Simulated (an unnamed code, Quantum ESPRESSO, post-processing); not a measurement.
# Calculated records

```cif
data_nb14bn
_symmetry_space_group_name_H-M 'P 1'
_symmetry_Int_Tables_number 1
_cell_length_a 7.5000
_cell_length_b 7.5000
_cell_length_c 35.4458
_cell_angle_alpha 90.000
_cell_angle_beta 90.000
_cell_angle_gamma 90.000
_cell_volume 1993.83
loop_
_atom_site_label
_atom_site_type_symbol
_atom_site_fract_x
_atom_site_fract_y
_atom_site_fract_z
_atom_site_occupancy
Nb1 Nb 0.50000 0.50000 0.00000 1
Nb2 Nb 0.50000 0.50000 0.06630 1
Nb3 Nb 0.50000 0.50000 0.13260 1
Nb4 Nb 0.50000 0.50000 0.19890 1
Nb5 Nb 0.50000 0.50000 0.26519 1
Nb6 Nb 0.50000 0.50000 0.33149 1
Nb7 Nb 0.50000 0.50000 0.39779 1
B8 B 0.50000 0.50000 0.45169 1
N9 N 0.50000 0.50000 0.48780 1
Nb10 Nb 0.50000 0.50000 0.53591 1
Nb11 Nb 0.50000 0.50000 0.60221 1
Nb12 Nb 0.50000 0.50000 0.66851 1
Nb13 Nb 0.50000 0.50000 0.73481 1
Nb14 Nb 0.50000 0.50000 0.80110 1
Nb15 Nb 0.50000 0.50000 0.86740 1
Nb16 Nb 0.50000 0.50000 0.93370 1
_calc_subject 'Ballistic transmission: BN in line between two Nb chains'
_calc_method 'plane-wave DFT, PBEsol, GBRV ultrasoft pseudopotentials (and 3 further levels or steps)'
_calc_program 'Quantum ESPRESSO 7.5, the unnamed code and post-processing'
_calc_settings_of_one_run 'cutoff 34 Ry, smearing, Marzari-Vanderbilt smearing, smearing width 0.01 Ry, SCF threshold 1.00e-7 Ry, gbrv-pbesol-1.5 potentials, 1×1×3 k-mesh, mpi ranks 4, pools 1, omp threads 1'
_calc_notes 'The geometry is as built, not relaxed, and the leads are short.'
_calc_conductance_by_pwcond_in_doubt '1.49 G₀'
_calc_conductance_by_dft '1.56 G₀'
```

Wall times in the study that this comes from, which may hold more runs than are used here (PBEsol, Nb14BN, 16 atoms), on shared hosts:

| program | run | k-mesh | cutoff | hardware | wall time |
| --- | --- | --- | --- | --- | --- |
| unnamed code | SCF and transmission | 1×1×4 | 420 eV | 4 threads of Arm Neoverse V2 | 67 s |

Each time is that of one step. Some steps read the files of earlier runs, which need not all be listed here.

[Logs are printed without paths, hosts, clocks, repeated set-up lines and the standing remarks that a program may print on its own settings, such as how far it seeks lower states.]

[Hosts, paths, dates, database ids (printed as entryN), source tags and the programs' standing remarks are cut or masked in the printed files.]

[Maps of the electrostatic potential energy from the unnamed code leave out the sawtooth potential of an applied field or a dipole correction, so their vacuum need not be flat; planar profiles and work functions include it.]
